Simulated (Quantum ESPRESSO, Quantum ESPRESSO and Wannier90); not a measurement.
## 1T CoS2 monolayer: anomalous Hall and Nernst conductivities from Wannier functions

Wanted: a Wannier model of 1T CoS2 monolayer with spin–orbit coupling, checked against the run, and its Hall response.

Method: PBE with U = 3.5 eV on Co, plane waves, spinors with spin–orbit coupling; Wannier interpolation, in Quantum ESPRESSO and Wannier90.

**1. The starting structure**

The cell holds 3 atoms: 1 Co and 2 S. Cell: a = 3.169 Å, b = 3.169 Å, c = 15.670 Å, α = 90.0°, β = 90.0°, γ = 120.0°. own sheet built from covalent radii, 13 A of vacuum; start for a relaxation. Vacuum lies along c.

 

**2. Coarse relaxation**

The built sheet is only a guess, so atoms and in-plane cell are relaxed first, cheaply: no spin–orbit coupling and a coarse mesh. The height of the cell is held.

Contents of relax.in:

```
&control
  calculation = 'vc-relax', prefix = 'w', outdir = './tmp', pseudo_dir = './pseudo', forc_conv_thr = 2e-03, etot_conv_thr = 1e-5, nstep = 45
/
&system
  ibrav = 0, nat = 3, ntyp = 2
  ecutwfc = 86
  occupations = 'smearing', smearing = 'fd', degauss = 0.003675
  nspin = 2
  starting_magnetization(1) = 0.265
/
&electrons
  conv_thr = 1e-09, mixing_beta = 0.4, electron_maxstep = 100
/
&ions
/
&cell
  cell_dofree = '2Dxy', press_conv_thr = 2.0
/
CELL_PARAMETERS angstrom
 3.1693200000 0.0000000000 0.0000000000
 -1.5846600000 2.7447120000 0.0000000000
 0.0000000000 0.0000000000 15.6700000000
ATOMIC_SPECIES
 Co 1.0 Co.upf
 S 1.0 S.upf
ATOMIC_POSITIONS crystal
 Co 0.0000000000 0.0000000000 0.5000000000
 S 0.3333333300 0.6666666700 0.5850599500
 S 0.6666666700 0.3333333300 0.4149400500
K_POINTS automatic
 6 6 1 0 0 0
HUBBARD ortho-atomic
 U Co-3d 3.5
```

Run with:

```
> OMP_NUM_THREADS=1 mpirun -n 4 pw.x -nk 4 -in relax.in > relax.out
```

The program printed:

```text
[excerpt: banner, timings and solver notes left out]
Program PWSCF v.7.5 starts
     bravais-lattice index     =            0
     lattice parameter (alat)  =       5.9891  a.u.
     unit-cell volume          =     919.8743 (a.u.)^3
     number of atoms/cell      =            3
     number of atomic types    =            2
     number of electrons       =        29.00
     number of Kohn-Sham states=           19
[...]
Called by h_psi:
                                        0.00s GPU  (    2282 calls)
     General routines
     Parallel routines
     Hubbard U routines
=------------------------------------------------------------------------------=
   JOB DONE.
=------------------------------------------------------------------------------=
=------------------------------------------------------------------------------=
   JOB DONE.
=------------------------------------------------------------------------------=
[key lines of the parts left out:]
!    total energy              =    -350.09345880 Ry
total magnetization       =    -0.00 Bohr mag/cell
the Fermi energy is    -0.9734 ev
convergence has been achieved in  17 iterations
```

Wall time 5 min (4 MPI ranks of Arm Neoverse V1, shared host); 20 min of CPU time.

Over 11 geometries the lattice constant goes from 3.169 to 3.180 Å and the thickness between the outer atoms from 2.67 to 2.58 Å; the total force ends at 2.0e-4 eV/Å.

**3. Relaxation**

A finer mesh and a tighter force limit carry the relaxation on; a new start also renews the basis for the changed cell.

Contents of relax.in:

```
&control
  calculation = 'vc-relax', prefix = 'w', outdir = './tmp', pseudo_dir = './pseudo', forc_conv_thr = 4e-04, etot_conv_thr = 1e-5, nstep = 45
/
&system
  ibrav = 0, nat = 3, ntyp = 2
  ecutwfc = 86
  occupations = 'smearing', smearing = 'fd', degauss = 0.003675
  nspin = 2
  starting_magnetization(1) = 0.265
/
&electrons
  conv_thr = 1e-09, mixing_beta = 0.4, electron_maxstep = 100
/
&ions
/
&cell
  cell_dofree = '2Dxy', press_conv_thr = 0.5
/
CELL_PARAMETERS angstrom
 3.1804086777 0.0000000000 0.0000000000
 -1.5902043388 2.7543147093 0.0000000000
 0.0000000000 0.0000000000 15.6700000000
ATOMIC_SPECIES
 Co 1.0 Co.upf
 S 1.0 S.upf
ATOMIC_POSITIONS crystal
 Co 0.0000000000 -0.0000000000 0.5000000000
 S 0.3333333333 0.6666666667 0.5823065380
 S 0.6666666667 0.3333333333 0.4176934620
K_POINTS automatic
 8 8 1 0 0 0
HUBBARD ortho-atomic
 U Co-3d 3.5
```

The program printed:

```text
[excerpt: banner, timings and solver notes left out]
[banner, memory and clock lines left out]
     bravais-lattice index     =            0
     lattice parameter (alat)  =       6.0101  a.u.
     unit-cell volume          =     926.3222 (a.u.)^3
     number of atoms/cell      =            3
     number of atomic types    =            2
     number of electrons       =        29.00
[...]
total   stress  (Ry/bohr**3)                   (kbar)     P=       -1.00
  -0.00000362   0.00000000  -0.00000000           -0.53        0.00       -0.00
   0.00000000  -0.00000362  -0.00000000            0.00       -0.53       -0.00
  -0.00000000  -0.00000000  -0.00001305           -0.00       -0.00       -1.92
     XML data file, charge density, pseudopotentials, collected wavefunctions
                                        0.00s GPU  (    2384 calls)
     Hubbard U routines
     Hubbard U routines
[key lines of the parts left out:]
!    total energy              =    -350.09389152 Ry
total magnetization       =    -0.00 Bohr mag/cell
the Fermi energy is    -0.9484 ev
convergence has been achieved in  15 iterations
```

Run time: 5.1 min. Hardware: 4 MPI ranks.

Over 10 geometries the lattice constant goes from 3.180 to 3.153 Å and the thickness between the outer atoms from 2.58 to 2.64 Å; the total force ends at 0.0017 eV/Å.

**4. SCF on spinors**

Anomalous and spin Hall currents need spin–orbit coupling here, so the states are spinors from the start. The run fixes the density and the energy scale for the windows of the Wannier step. With the coupling on, the direction of the moments lowers the symmetry and decides which components may be finite.

Starting order: parallel moments, majority spin along (0.00, 0.00, 1.00).

Contents of scf.in:

```
&control
  calculation = 'scf', prefix = 'w', outdir = './tmp', pseudo_dir = './pseudo'
/
&system
  ibrav = 0, nat = 3, ntyp = 2
  ecutwfc = 82
  occupations = 'smearing', smearing = 'fd', degauss = 0.003675
  nbnd = 39
  noncolin = .true., lspinorb = .true.
  starting_magnetization(1) = 0.265, angle1(1) = 0.0000, angle2(1) = 0.0000
/
&electrons
  conv_thr = 1e-09, mixing_beta = 0.4, mixing_mode = 'plain', electron_maxstep = 100
/
CELL_PARAMETERS angstrom
 3.15345547 0.00000000 0.00000000
 -1.57672773 2.73097255 0.00000000
 0.00000000 0.00000000 15.67000000
ATOMIC_SPECIES
 Co 1.0 Co.upf
 S 1.0 S.upf
ATOMIC_POSITIONS crystal
 Co 0.00000000 0.00000000 0.50000000
 S 0.33333333 0.66666667 0.58413013
 S 0.66666667 0.33333333 0.41586987
K_POINTS automatic
 8 8 1 0 0 0
HUBBARD ortho-atomic
 U Co-3d 3.5
```

Run with:

```
> OMP_NUM_THREADS=1 mpirun -n 4 pw.x -nk 4 -in scf.in > scf.out
```

The program printed:

```text
[excerpt: banner, timings and solver notes left out]
[banner, memory and clock lines left out]
     bravais-lattice index     =            0
     lattice parameter (alat)  =       5.9592  a.u.
     unit-cell volume          =     910.6880 (a.u.)^3
     number of atoms/cell      =            3
     number of atomic types    =            2
     number of electrons       =        29.00
     number of Kohn-Sham states=           39
     kinetic-energy cutoff     =      82.0000  Ry
     charge density cutoff     =     328.0000  Ry
     scf convergence threshold =      1.0E-09
     mixing beta               =       0.4000
     number of iterations used =            8  plain     mixing
     Exchange-correlation= PBE
                           (   1   4   3   4   0   0   0)
     Noncollinear calculation with spin-orbit
     Hubbard projectors: ortho-atomic
     Hubbard parameters of DFT+U (Dudarev formulation) in eV:
     U(Co-3d) =  3.5000
     Internal variables: lda_plus_u =T, lda_plus_u_kind = 0
     Internal variables: orbital_resolved =F, hub_pot_fix =F, apply_U = F
     celldm(1)=   5.959167  celldm(2)=   0.000000  celldm(3)=   0.000000
     celldm(4)=   0.000000  celldm(5)=   0.000000  celldm(6)=   0.000000
     crystal axes: (cart. coord. in units of alat)
[... cut ...]
     estimated scf accuracy    <       0.00146255 Ry
     total magnetization       =     0.00    -0.00     0.88 Bohr mag/cell
     absolute magnetization    =     1.02 Bohr mag/cell
     iteration # 99     ecut=    82.00 Ry     beta= 0.40
     total energy              =    -350.03602373 Ry
     estimated scf accuracy    <       0.00136793 Ry
     total magnetization       =    -0.00    -0.00     0.91 Bohr mag/cell
     absolute magnetization    =     1.05 Bohr mag/cell
     iteration #100     ecut=    82.00 Ry     beta= 0.40
     total energy              =    -350.03688041 Ry
     estimated scf accuracy    <       0.00258181 Ry
     total magnetization       =     0.00    -0.00     0.78 Bohr mag/cell
     absolute magnetization    =     0.90 Bohr mag/cell
     End of self-consistent calculation
     convergence NOT achieved after 100 iterations: stopping
     XML data file, charge density
                                        0.00s GPU  (    1044 calls)
     Hubbard U routines
Note: The following floating-point exceptions are signalling: IEEE_UNDERFLOW_FLAG
Note: The following floating-point exceptions are signalling: IEEE_UNDERFLOW_FLAG
Note: The following floating-point exceptions are signalling: IEEE_UNDERFLOW_FLAG
Note: The following floating-point exceptions are signalling: IEEE_UNDERFLOW_FLAG
Note: The following floating-point exceptions are signalling: IEEE_UNDERFLOW_FLAG
Note: The following floating-point exceptions are signalling: IEEE_UNDERFLOW_FLAG
Note: The following floating-point exceptions are signalling: IEEE_UNDERFLOW_FLAG
```

Wall time 9.4 min (4 MPI ranks).

No converged result was reached; the numbers in the log don't describe the system.

**5. Results**

| Item | Value |
| --- | --- |
| Hall conductivities | none obtained |

In words: The self-consistent run didn't converge, so no Wannier model was built.

[Logs and program files are shortened in this print: banners, set-up blocks, solver, clock and traceback lines can be left out without a mark of their own.]

[Logs are printed without paths, hosts, clocks, repeated set-up lines and the standing remarks that a program may print on its own settings, such as how far it seeks lower states.]

[Hosts, paths, dates, database ids (printed as entryN), source tags and the programs' standing remarks are cut or masked in the printed files.]

[Where a cell is said to come from a database of computed structures, the database is the Materials Project.]

[Lattice constants of own cells that a recipe calls measured were typed without a cited source.]
